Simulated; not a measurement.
# SnS2/MgBr2: short-period superlattices, part 3 of 4

Aim: gap, minibands and decay constants of SnS2/MgBr2 superlattices of several periods. The crystals are SnS2 1T layers and MgBr2 1T layers, on a common net of side 3.68 Å (+0.0 % and -3.9 % against typed lattice constants near PBE's). Layer spacings come from each crystal relaxed along the normal on that net, and the joins take the mean spacing. The stacks are then relaxed. The first steps treat the bulk crystals alone.

PBE+D3(BJ) DFT, plane waves, PAW files (the session's first sound run).

So far, gap on path (eV): step 3 (band edges, strain 0, crystal SnS2 1T layers) 1.19; step 5 (band edges, strain -0.0392, crystal MgBr2 1T layers) 4.58.

### Step 7. Band edges of the superlattice, atomic layers of each crystal 12×6

This step: PBE DFT, plane waves, PAW files.

The band edges of this cell are searched, off the mesh as well. The next step's energy window follows from its gap.

File input.yaml:

```yaml
crystal:
  lattice:
    - [3.68, 0.0, 0.0]
    - [-1.84, 3.1869734859, 0.0]
    - [0.0, 0.0, 35.9851784102]
  atoms:
    - { symbol: S, position: [0.3333333333, 0.6666666667, 0.0011439958] }
    - { symbol: Sn, position: [0.0, 0.0, 0.0421207372] }
    - { symbol: S, position: [0.6666666667, 0.3333333333, 0.0830918952] }
    - { symbol: S, position: [0.3333333333, 0.6666666667, 0.1607891704] }
    - { symbol: Sn, position: [0.0, 0.0, 0.2017382302] }
    - { symbol: S, position: [0.6666666667, 0.3333333333, 0.2426811674] }
    - { symbol: S, position: [0.3333333333, 0.6666666667, 0.3221232695] }
    - { symbol: Sn, position: [0.0, 0.0, 0.3630662067] }
    - { symbol: S, position: [0.6666666667, 0.3333333333, 0.4040152665] }
    - { symbol: S, position: [0.3333333333, 0.6666666667, 0.4817125417] }
    - { symbol: Sn, position: [0.0, 0.0, 0.5226836997] }
    - { symbol: S, position: [0.6666666667, 0.3333333333, 0.5636604411] }
    - { symbol: Br, position: [0.3333333333, 0.6666666667, 0.6502139441] }
    - { symbol: Mg, position: [0.0, 0.0, 0.6935238735] }
    - { symbol: Br, position: [0.6666666667, 0.3333333333, 0.7368651461] }
    - { symbol: Br, position: [0.3333333333, 0.6666666667, 0.8279392908] }
    - { symbol: Mg, position: [0.0, 0.0, 0.8712805634] }
    - { symbol: Br, position: [0.6666666667, 0.3333333333, 0.9145904928] }
kpoints:
  mp_grid: { grid: [8, 8, 2] }
  band_path: { path: [VBM, CBM], npoints: 24 }
scf:
  occupations: { method: fixed }
  max_iter: 120
hamiltonian:
  xc: pbe
output:
  eigenvalues: true
  write_potential: true
  write_density: true
  volumetric_format: npy
  elf: true
```

Launch:

```bash
$ dft run input.yaml --threads 4 --pin off --max-ram 10240MiB --backend cpu --events-out ev --progress --plain --runs-dir out
```

Numbers of over 12 decimals in the logs are rounded to 6 here.

The program printed:

```text
[...]
Crystal: 18 atoms, lattice volume = 422.036 Å³
Basis set: ecut = 420 eV, 8245 PW (Γ)
Bands: 94, of which v1, the nominal top of the filled ones, is band 76 counted from 1 (75 counted from 0)
Symmetry: 12 space group operations
[...]
k-points: 20 of 128
[...]
SCF iter   1: F=—  HF=-46306.755975 eV  |F-HF|=—  |Δ(HF+E_count)|=         —  Δρ=1.06e-3  dr2=3.44e-2  ethr=1.77e-3  ⟨swp⟩=5.0  Hψ=6731  notcnv=0  defer=278
[...]
SCF iter   9: F=-46306.743157 eV  HF=-46306.743157 eV  |F-HF|=1.28e-8  |Δ(HF+E_count)|=   1.07e-7  Δρ=1.61e-6  dr2=1.05e-8  ethr=6.58e-11  ⟨swp⟩=12.8  Hψ=9622  notcnv=0
SCF 1 converged in 9 iterations: F = -46306.743157 eV  dr2 = 1.05e-8
[...]
SCF converged after 9 iterations
Free energy (F): -46306.743157 eV
[...]
Internal energy: -46306.743157 eV  (E = F + TS)
E sigma→0 (E₀):  -46306.743157 eV
Fermi energy:    5.618133 eV
[...]
--- Band table (eV; the first three rows and the last of 20) ---
  k-point 0: bands = [... 72 lower, 5.3060, 5.3376, 5.3376, 5.5734, 7.4938, 7.8415, 8.2246, 8.5028, ... 14 higher]
  k-point 1: bands = [... 72 lower, 5.3060, 5.3376, 5.3376, 5.5522, 7.5010, 7.8292, 8.2341, 8.4992, ... 14 higher]
  k-point 2: bands = [... 72 lower, 5.3336, 5.4118, 5.4570, 5.6181, 8.1891, 8.2736, 8.3843, 8.4809, ... 14 higher]
  k-point 19: bands = [... 72 lower, 4.9273, 5.0485, 5.2034, 5.3058, 7.6354, 7.8518, 8.1492, 8.3629, ... 14 higher]
```

Run time: 46 s. Hardware: 4 threads of Intel Xeon 6975P-C (Granite Rapids), shared host; peak memory 1.7 GiB.

This step gave:

| Property | Result |
| --- | --- |
| free energy | -46306.7432 eV |
| gap on the k-mesh | 1.379 eV |
| gap on path | 1.345 eV, by band count; negative where bands overlap |
| edge places on path | 0, 0.6644 1/A along the path |

Electronic bands along the path, in eV, zero at the Fermi level (highest filled level under fixed occupations); # counts the bands kept:

```csv
point,#33,#34,#35,#36,#37,#38,#39,#40
VBM,-0.44,-0.36,-0.18,0.02,2.74,2.76,2.79,2.81
halfway,-0.43,-0.33,-0.26,-0.19,1.88,2.06,2.27,2.39
CBM,-0.60,-0.56,-0.41,-0.32,1.37,1.47,1.52,1.66
```

Valence density in the ca plane at fractional y = 0.000, with atoms of Sn and Mg within 0.2 Å of it. It is the smooth field of the valence electrons, not physical close to the nuclei.

Ten steps, logarithmic in the rise over the least value, from '0' (0 e/Å³) to '9' (15 e/Å³), each cell a mean:
```
12589842100000001368974200000000136897410000
12356532100000001245653110000000124565311000
12223222110000011223322211000011122332221100
22211122211000122211112221100012221111222110
22111122221001122211112222100112221111222210
22211122221000122211112222100112221111222210
22222222211000112222222221000011222222221100
12244422110000011234432110000001123443211000
12478642100000001257863110000000125786311000
12689852100000001369984200000000136998420000
```
Columns run along c (16.0 Å, from fractional 0.00 to 0.44 of the cell), rows up along a (3.7 Å). Atoms in or near the plane, at fractional coordinates: Sn at (0.04, 0.00), Sn at (0.20, 0.00), Sn at (0.36, 0.00).

ELF in the ca plane at fractional y = 0.000, with atoms of Sn and Mg within 0.2 Å of it. It is the smooth field of the valence electrons, not physical close to the nuclei.

Values, 6 rows by 16 columns, each cell a mean:
```
0.23 0.09 0.22 0.09 0.01 0.10 0.22 0.09 0.22 0.06 0.02 0.14 0.19 0.13 0.20 0.03
0.45 0.25 0.39 0.41 0.07 0.41 0.39 0.25 0.45 0.31 0.10 0.46 0.34 0.27 0.48 0.22
0.65 0.21 0.55 0.67 0.15 0.68 0.54 0.22 0.65 0.56 0.21 0.72 0.44 0.27 0.70 0.41
0.62 0.23 0.53 0.63 0.13 0.64 0.52 0.23 0.62 0.51 0.18 0.68 0.43 0.28 0.67 0.38
0.35 0.23 0.32 0.27 0.04 0.28 0.32 0.23 0.35 0.20 0.06 0.33 0.28 0.24 0.36 0.14
0.21 0.04 0.20 0.07 0.01 0.07 0.20 0.04 0.21 0.04 0.01 0.11 0.16 0.08 0.18 0.02
```
Columns run along c (16.0 Å, from fractional 0.00 to 0.44 of the cell), rows up along a (3.7 Å). Atoms in or near the plane, at fractional coordinates: Sn at (0.04, 0.00), Sn at (0.20, 0.00), Sn at (0.36, 0.00).

Electrostatic potential energy in the ca plane at fractional y = 0.000, with atoms of Sn and Mg within 0.2 Å of it. With pseudopotentials it is smooth inside the atoms' cores, unlike the true potential.

Ten even steps from '0' (-12 eV) to '9' (28 eV), each cell a mean:
```
42079602455555554118950345555555411894034555
43002013455555554201201455555555420110145555
44311134455555554431123445555555442112345555
44444444445555544444444444555554444444444455
44444444445555444444444444555544444444444455
44444444445555544444444444555554444444444455
44432344455555544433234445555554443323444555
43100024455555554310002455555555431000245555
42037303455555554204620345555555410562034555
41189802455555554129970245555555402996034555
```
Columns run along c (16.0 Å, from fractional 0.00 to 0.44 of the cell; values clipped at the 3rd and 97th percentile), rows up along a (3.7 Å). Atoms in or near the plane, at fractional coordinates: Sn at (0.04, 0.00), Sn at (0.20, 0.00), Sn at (0.36, 0.00).

The searched edges give 1.34 eV, under the 1.38 eV of the mesh, which misses an edge.

### Step 8. Minibands and complex bands along the stacking, atomic layers of each crystal 12×6, gap between the searched band edges 1.34498 eV

This step: PBE DFT, plane waves, PAW files; complex bands by layer matching along the plane's normal.

The whole cell is now the period, so open channels are minibands and Im kz is the decay through the stack.

Edit input.yaml of step 7 so:

```diff
@@ -26,3 +26,2 @@
   mp_grid: { grid: [8, 8, 2] }
-  band_path: { path: [VBM, CBM], npoints: 24 }
 scf:
@@ -34,5 +33,6 @@
   eigenvalues: true
-  write_potential: true
-  write_density: true
-  volumetric_format: npy
-  elf: true
+  transmission:
+    leads: [[0, 0]]
+    kpoints: [[0.0, 0.0], [-0.4609, 0.0]]
+    e_range: [-1.5, 2.84]
+    de: 0.06
```

The program printed:

```text
[...]
Crystal: 18 atoms, lattice volume = 422.036 Å³
Basis set: ecut = 420 eV, 8245 PW (Γ)
Bands: 94, of which v1, the nominal top of the filled ones, is band 76 counted from 1 (75 counted from 0)
Symmetry: 12 space group operations
[...]
k-points: 20 of 128
[...]
SCF iter   1: F=—  HF=-46306.755975 eV  |F-HF|=—  |Δ(HF+E_count)|=         —  Δρ=1.06e-3  dr2=3.44e-2  ethr=1.77e-3  ⟨swp⟩=5.0  Hψ=6731  notcnv=0  defer=278
[...]
SCF iter   9: F=-46306.743157 eV  HF=-46306.743157 eV  |F-HF|=1.28e-8  |Δ(HF+E_count)|=   1.07e-7  Δρ=1.61e-6  dr2=1.05e-8  ethr=6.58e-11  ⟨swp⟩=12.8  Hψ=9622  notcnv=0
SCF 1 converged in 9 iterations: F = -46306.743157 eV  dr2 = 1.05e-8
[...]
transmission: 53 of 106 steps passed
transmission: 106 of 106 steps passed
SCF converged after 9 iterations
Free energy (F): -46306.743157 eV
[...]
Internal energy: -46306.743157 eV  (E = F + TS)
E sigma→0 (E₀):  -46306.743157 eV
Fermi energy:    5.618133 eV
[...]
--- Band table (eV; the first three rows and the last of 20) ---
  k-point 0: bands = [... 72 lower, 5.3060, 5.3376, 5.3376, 5.5734, 7.4938, 7.8415, 8.2246, 8.5028, ... 14 higher]
  k-point 1: bands = [... 72 lower, 5.3060, 5.3376, 5.3376, 5.5522, 7.5010, 7.8292, 8.2341, 8.4992, ... 14 higher]
  k-point 2: bands = [... 72 lower, 5.3336, 5.4118, 5.4570, 5.6181, 8.1891, 8.2736, 8.3843, 8.4809, ... 14 higher]
  k-point 19: bands = [... 72 lower, 4.9273, 5.0485, 5.2034, 5.3058, 7.6354, 7.8518, 8.1492, 8.3629, ... 14 higher]
--- Transmission ---
  basis      : 109 plane waves across, 53 finite elements along
  points     : 2, as listed
  energies   : 73 from -1.500000 to 2.820000 eV about the Fermi level, 0.060000 eV apart; the leads are filled to 0.689504 eV, and channels, transmission and decay are at 0.660000 eV
  crystal 0  : Br4Mg2S8Sn4, at the sites [0, 0], period 35.9852 Å: whole cells are its period
    offset         : up to 0.0000 Å between an atom of the period and one for which it stands
    channels       : 0.000000e0 a spin
    conductance    : none, the energies end too early or step too widely for 300 K: set another output.transmission.e_range or a lower de, or, where they end at an eighth of basis.ecutwfc, a higher one
    slowest decay  : 0.1773 /Å at (0.0000, 0.0000)
```

Elapsed: 18 s, on 4 threads; peak memory 1.5 GiB.

This step gave:

```
decay constant at the filling level, zone centre          : 0.1773 Å⁻¹
decay constant at the filling level, slowest listed point : 0.1773 Å⁻¹
```

Lower lead, k parallel (0, 0); values up to 0.5008 1/Å, a degenerate pair printed once or twice; energies at which all values exceed this have no row. Im kz of the slowest decaying states against energy, zero at the highest filled level on the SCF mesh:

```csv
energy (eV),decay 1 (Å⁻¹),decay 2 (Å⁻¹)
-1.380,-,-
-1.200,0.0168,-
-1.020,0.495,-
-0.780,0.0143,0.0480
-0.600,0.0413,0.110
-0.420,0.0421,0.0955
-0.180,0.0715,0.381
0.000,0.071,-
0.180,0.127,-
0.420,0.159,-
0.600,0.174,-
0.780,0.183,-
1.020,0.187,-
1.200,0.185,-
1.380,0.178,-
1.620,0.155,-
1.800,0.112,-
1.980,0.0995,-
2.220,-,-
2.400,0.105,-
2.580,0.0705,-
2.820,0.105,-
```

Lower lead, k parallel (-0.4609, 0); values up to 0.5008 1/Å, a degenerate pair printed once or twice; energies at which all values exceed this have no row. Im kz of the slowest decaying states against energy, zero at the highest filled level on the SCF mesh:

```
energy (eV)  decay 1 (Å⁻¹)  decay 2 (Å⁻¹)  decay 3 (Å⁻¹)
     -1.380          0.137          0.195          0.268
     -1.200          0.174          0.184          0.188
     -1.020          0.140          0.180          0.240
     -0.780         0.0822          0.167          0.232
     -0.600         0.0317          0.169          0.212
     -0.420          0.144          0.198          0.243
     -0.180          0.246          0.267          0.312
      0.000          0.266          0.278          0.381
      0.180          0.278          0.286          0.426
      0.420          0.287          0.289          0.469
      0.600          0.287          0.289          0.493
      0.780          0.278          0.289              -
      1.020          0.252          0.285              -
      1.200          0.214          0.276              -
      1.380         0.0986          0.251              -
      1.620          0.140          0.253              -
      1.800          0.224          0.274              -
      1.980          0.266          0.288              -
      2.220          0.293          0.303              -
      2.400          0.305          0.310              -
      2.580          0.314          0.314              -
      2.820          0.316          0.322              -
```

At the listed wavevectors the last open channel is at -0.06 eV and the next at +2.22 eV on the grid, wider than the gap, since narrow bands can fall between grid energies. At +0.66 eV, the grid energy nearest the filling level (the middle of the gap on the SCF mesh), the slowest state at the listed wavevectors decays with κ = 0.177 Å⁻¹, its amplitude falling by e over 5.6 Å.

### Step 9. Relaxing the interfaces, stack SnS2 3 / MgBr2 3, atomic layers of each crystal 3×3

This step: PBE+D3(BJ) DFT, plane waves, PAW files.

System of this step: SnS2 (3) / MgBr2 (3). The cell holds 6 atoms: 2 S, 1 Sn, 2 Br and 1 Mg. Cell: a = 3.680 Å, b = 3.680 Å, c = 12.201 Å, α = 90.0°, β = 90.0°, γ = 120.0°. Regions: 0: SnS2, 3 atoms (2 S and 1 Sn); 1: MgBr2, 3 atoms (2 Br and 1 Mg). The structure's axis is c.

The stack is relaxed at a fixed cell, since the spacings at the joins were only estimated. The total length stays as laid.

File input.yaml:

```yaml
crystal:
  lattice:
    - [3.68, 0.0, 0.0]
    - [-1.84, 3.1869734859, 0.0]
    - [0.0, 0.0, 12.20073289]
  atoms:
    - { symbol: S, position: [0.3333333333, 0.6666666667, 0.0] }
    - { symbol: Sn, position: [0.0, 0.0, 0.1208541942] }
    - { symbol: S, position: [0.6666666667, 0.3333333333, 0.2417083884] }
    - { symbol: Br, position: [0.3333333333, 0.6666666667, 0.4928929641] }
    - { symbol: Mg, position: [0.0, 0.0, 0.6208541942] }
    - { symbol: Br, position: [0.6666666667, 0.3333333333, 0.7488154242] }
kpoints:
  mp_grid: { grid: [8, 8, 2] }
scf:
  occupations: { method: fixed }
  max_iter: 120
hamiltonian:
  xc: pbe
  dispersion: d3bj
output:
  eigenvalues: false
  forces: true
relax:
  f_tol: 0.02
  max_steps: 40
```

The program printed:

```text
[...]
Crystal: 6 atoms, lattice volume = 143.091 Å³
Basis set: ecut = 420 eV, 2813 PW (Γ), exchange–correlation on 50×50×180 points (8 copies of the dense FFT grid, shifted against one another)
Bands: 31, of which v1, the nominal top of the filled ones, is band 25 counted from 1 (24 counted from 0)
Symmetry: 12 space group operations
[...]
k-points: 20 of 128
[...]
SCF iter   1: F=—  HF=-15325.755982 eV  |F-HF|=—  |Δ(HF+E_count)|=         —  Δρ=1.23e-3  dr2=4.18e-3  ethr=1.77e-3  ⟨swp⟩=5.5  Hψ=2467  notcnv=0  defer=75
[...]
SCF iter   6: F=-15325.752939 eV  HF=-15325.752939 eV  |F-HF|=3.06e-8  |Δ(HF+E_count)|=   7.10e-7  Δρ=1.14e-5  dr2=3.19e-7  ethr=6.70e-9  ⟨swp⟩=3.0  Hψ=2409  notcnv=0
SCF 1 converged in 6 iterations: F = -15325.752939 eV  dr2 = 3.19e-7
[...]
relax step   1: F+E_penalty+E_count = -15325.75293877 eV  Δ(F+E_penalty+E_count) = +0.000e0 eV  max|allowed force component| = 2.941e-2 eV/Å  Δτ_max = 0.0000 Å  (6 SCF iters, dr2 threshold 1.00e-5 eV, accepted)
[...]
SCF iter   5: F=-15325.752946 eV  HF=-15325.752946 eV  |F-HF|=6.28e-9  |Δ(HF+E_count)|=   3.62e-8  Δρ=2.28e-6  dr2=1.48e-8  ethr=2.00e-10  ⟨swp⟩=5.2  Hψ=2277  notcnv=0
SCF 2 converged in 5 iterations: F = -15325.752946 eV  dr2 = 1.48e-8
relax step   2: F+E_penalty+E_count = -15325.75294593 eV  Δ(F+E_penalty+E_count) = -7.154e-6 eV  max|allowed force component| = 2.513e-2 eV/Å  Δτ_max = 0.0076 Å  (5 SCF iters, accepted)
SCF iter   1: F=—  HF=-15325.753054 eV  |F-HF|=—  |Δ(HF+E_count)|=         —  Δρ=1.08e-4  dr2=1.90e-5  ethr=3.76e-7  ⟨swp⟩=3.5  Hψ=1523  notcnv=0  defer=40
[...]
SCF iter   4: F=-15325.753080 eV  HF=-15325.753080 eV  |F-HF|=5.31e-9  |Δ(HF+E_count)|=   4.43e-8  Δρ=2.53e-6  dr2=1.64e-8  ethr=2.00e-10  ⟨swp⟩=5.0  Hψ=2287  notcnv=0
SCF 3 converged in 4 iterations: F = -15325.753080 eV  dr2 = 1.64e-8
relax step   3: F+E_penalty+E_count = -15325.75308040 eV  Δ(F+E_penalty+E_count) = -1.345e-4 eV  max|allowed force component| = 1.435e-4 eV/Å  Δτ_max = 0.0034 Å  (4 SCF iters, accepted)
SCF converged after 4 iterations
Free energy (F): -15325.753080 eV
[...]
Internal energy: -15325.753080 eV  (E = F + TS)
E sigma→0 (E₀):  -15325.753080 eV
Fermi energy:    4.946539 eV
[...]
--- Forces (eV/Å), atoms counted from 1 ---
  atom   1  S      0.00000000     0.00000000    -0.00014346
  atom   2  Sn     0.00000000     0.00000000     0.00000000
  atom   3  S      0.00000000    -0.00000000     0.00014346
  atom   4  Br     0.00000000     0.00000000    -0.00013124
  atom   5  Mg    -0.00000000     0.00000000     0.00000000
  atom   6  Br     0.00000000    -0.00000000     0.00013124
  max |Σ_I F_I| component: 2.71e-20 eV/Å
--- Relaxed structure (3 steps of the walk, 3 accepted, 0 SCFs on fresh bases) ---
  F+E_penalty+E_count = -15325.75308040 eV   max|allowed force component| = 1.435e-4 eV/Å
  atoms:
    - { symbol: S, position: [0.333333, 0.666667, 0.000107747] }
    - { symbol: Sn, position: [0, 0, 0.120854] }
    - { symbol: S, position: [0.666667, 0.333333, 0.241601] }
    - { symbol: Br, position: [0.333333, 0.666667, 0.493232] }
    - { symbol: Mg, position: [0, 0, 0.620854] }
    - { symbol: Br, position: [0.666667, 0.333333, 0.748477] }
[...]
```

Wall time 1.8 s (4 threads); peak memory 0.56 GiB; 6 s of CPU time.

Hardly anything moved in the relaxation; the energy changed by under 0.2 meV an atom.

Numbers from this step:

- free energy: -15325.7531 eV
- Fermi energy: 4.947 eV

The largest force component on a free atom ends at 1.4e-4 eV/Å.

### Step 10. Band edges of the superlattice, atomic layers of each crystal 3×3

This step: PBE DFT, plane waves, PAW files.

Another period, with its own band edges.

File input.yaml:

```yaml
crystal:
  lattice:
    - [3.68, 0.0, 0.0]
    - [-1.84, 3.1869734859, 0.0]
    - [0.0, 0.0, 12.20073289]
  atoms:
    - { symbol: S, position: [0.3333333333, 0.6666666667, 0.0001077467] }
    - { symbol: Sn, position: [0.0, 0.0, 0.1208541942] }
    - { symbol: S, position: [0.6666666667, 0.3333333333, 0.2416006416] }
    - { symbol: Br, position: [0.3333333333, 0.6666666667, 0.4932318189] }
    - { symbol: Mg, position: [0.0, 0.0, 0.6208541942] }
    - { symbol: Br, position: [0.6666666667, 0.3333333333, 0.7484765695] }
kpoints:
  mp_grid: { grid: [8, 8, 2] }
  band_path: { path: [VBM, CBM], npoints: 24 }
scf:
  occupations: { method: fixed }
  max_iter: 120
hamiltonian:
  xc: pbe
output:
  eigenvalues: true
  write_potential: true
  write_density: true
  volumetric_format: npy
```

The program printed:

```text
[...]
Crystal: 6 atoms, lattice volume = 143.091 Å³
Basis set: ecut = 420 eV, 2813 PW (Γ)
Bands: 31, of which v1, the nominal top of the filled ones, is band 25 counted from 1 (24 counted from 0)
Symmetry: 12 space group operations
[...]
k-points: 20 of 128
[...]
SCF iter   1: F=—  HF=-15323.951735 eV  |F-HF|=—  |Δ(HF+E_count)|=         —  Δρ=1.23e-3  dr2=4.16e-3  ethr=1.77e-3  ⟨swp⟩=5.4  Hψ=2483  notcnv=0  defer=75
[...]
SCF iter   7: F=-15323.948529 eV  HF=-15323.948529 eV  |F-HF|=1.60e-8  |Δ(HF+E_count)|=   1.06e-7  Δρ=3.22e-6  dr2=1.41e-8  ethr=2.00e-10  ⟨swp⟩=11.1  Hψ=2692  notcnv=0
SCF 1 converged in 7 iterations: F = -15323.948529 eV  dr2 = 1.41e-8
[...]
SCF converged after 7 iterations
Free energy (F): -15323.948529 eV
[...]
Internal energy: -15323.948529 eV  (E = F + TS)
E sigma→0 (E₀):  -15323.948529 eV
Fermi energy:    4.946489 eV
[...]
--- Band table (eV; the first three rows and the last of 20) ---
  k-point 0: bands = [... 21 lower, 4.5776, 4.8362, 4.8427, 4.8427, 7.3690, 8.7703, 10.0565, 10.3769, ... 2 higher]
  k-point 1: bands = [... 21 lower, 4.5469, 4.5469, 4.8490, 4.8490, 7.5636, 8.7573, 10.0045, 10.3768, ... 2 higher]
  k-point 2: bands = [... 21 lower, 4.2586, 4.4696, 4.8156, 4.9465, 7.8624, 9.4353, 10.1392, 10.7365, ... 2 higher]
  k-point 19: bands = [... 21 lower, 3.4511, 3.5700, 4.2809, 4.4779, 7.5799, 10.6525, 11.0922, 11.2340, ... 2 higher]
```

Wall time 4.7 s (4 threads); peak memory 0.5 GiB.

This step gave:

```
free energy         : -15323.9485 eV
Fermi energy        : 4.946 eV
gap on the k-mesh   : 1.630 eV
gap on path         : 1.625 eV, by band count; negative where bands overlap
edge places on path : 0, 0.7177 1/A along the path
```

The electronic bands at the labelled points (eV, zero at the Fermi level (highest filled level under fixed occupations); v1 is the highest filled band, c1 the lowest empty one):

```
  point     v4     v3     v2     v1    c1    c2    c3    c4
    VBM  -0.83  -0.52  -0.15   0.01  2.96  4.59  5.36  5.91
halfway  -1.11  -0.82  -0.32  -0.14  2.13  4.95  5.67  6.19
    CBM  -1.28  -0.97  -0.44  -0.25  1.63  4.53  5.30  5.85
```

The searched edges give 1.63 eV, against 1.63 eV on the mesh.

(Part 3 of 4 ends here.)

[Logs are printed without paths, hosts, clocks, repeated set-up lines and the standing remarks that a program may print on its own settings, such as how far it seeks lower states.]

[Hosts, paths, dates, database ids (printed as entryN), source tags and the programs' standing remarks are cut or masked in the printed files.]
